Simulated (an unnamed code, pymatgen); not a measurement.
## Powder indexing, worked

The list is the powder pattern of one crystalline phase, taken with Cu Kα (mean) X-rays, λ = 1.54184 Å. Its formula is NiPbS3.

Calculated pattern (pymatgen): kinematic powder X-ray diffraction, neutral independent atoms without anomalous dispersion, Lorentz-polarisation factor of an unpolarised beam without monochromator, isotropic B of 0.99 Å² (Pb), 1.2 Å² (Ni) and 1.5 Å² (S). Listed are lines of intensity 1 or more between 10° and 90°.

| 2θ (°) | d (Å) | I |
| --- | --- | --- |
| 19.682 | 4.5106 | 21.3 |
| 27.975 | 3.1895 | 100.0 |
| 34.439 | 2.6042 | 38.5 |
| 39.976 | 2.2553 | 44.1 |
| 44.937 | 2.0172 | 11.8 |
| 49.499 | 1.8414 | 39.6 |
| 57.817 | 1.5947 | 26.0 |
| 61.693 | 1.5035 | 5.9 |
| 65.432 | 1.4264 | 15.6 |
| 69.062 | 1.3600 | 12.4 |
| 72.607 | 1.3021 | 7.9 |
| 76.083 | 1.2510 | 2.6 |
| 79.509 | 1.2055 | 16.6 |
| 86.259 | 1.1277 | 3.5 |
| 89.609 | 1.0940 | 3.5 |

Find the lattice, the cell and the symmetry.

Take 1/d² = (2 sin θ/λ)² for each line. The values are whole multiples N of one number, 0.049151 Å⁻², so the metric is cubic with N = h² + k² + l².

| 2θ (°) | 1/d² (Å⁻²) | N | hkl | a = d√N (Å) |
| --- | --- | --- | --- | --- |
| 19.682 | 0.04915 | 1 | 100 | 4.5106 |
| 27.975 | 0.09830 | 2 | 110 | 4.5105 |
| 34.439 | 0.14746 | 3 | 111 | 4.5106 |
| 39.976 | 0.19660 | 4 | 200 | 4.5106 |
| 44.937 | 0.24576 | 5 | 210 | 4.5106 |
| 49.499 | 0.29491 | 6 | 211 | 4.5106 |
| 57.817 | 0.39320 | 8 | 220 | 4.5106 |
| 61.693 | 0.44236 | 9 | 221, 300 | 4.5106 |
| 65.432 | 0.49151 | 10 | 310 | 4.5106 |
| 69.062 | 0.54066 | 11 | 311 | 4.5106 |
| 72.607 | 0.58982 | 12 | 222 | 4.5106 |
| 76.083 | 0.63895 | 13 | 320 | 4.5106 |
| 79.509 | 0.68812 | 14 | 321 | 4.5106 |
| 86.259 | 0.78641 | 16 | 400 | 4.5106 |
| 89.609 | 0.83556 | 17 | 322, 410 | 4.5106 |

Cell: a = 4.5106 Å; volume 91.8 Å³.

In the true structure no condition holds for general hkl: the lattice is primitive. The space group sets no further condition on zones or rows. Absences alone leave P23, Pm-3, P432, P-43m and Pm-3m; intensities must choose among them.

In the model, 1 formula unit of NiPbS3 fills the cell, 18.4 Å³ a site, density 6.55 g/cm³.

Structure used (NiPbS3, Pm-3m (no. 221)):

```csv
site,atom,x,y,z
1a,Pb,0,0,0
1b,Ni,1/2,1/2,1/2
3c,S,1/2,1/2,0
```

The structure is made up (other elements in a known structure type) and was relaxed with DFT (PBEsol) in that symmetry; it need not be stable.

Run times and hardware (NiPbS3), all on 4 threads of Arm Neoverse V1, shared host:

| program | run | level | atoms | k-mesh | cutoff | wall time |
| --- | --- | --- | --- | --- | --- | --- |
| pymatgen | X-ray powder pattern | – | – | – | – | 1.4 s |
| unnamed code | cell relaxation | PBEsol, spin-polarised | 5 | 6×6×6 | 420 eV | 20 s |

[Logs are printed without paths, hosts, clocks, repeated set-up lines and the standing remarks that a program may print on its own settings, such as how far it seeks lower states.]

[A formula made up here can match a known compound.]
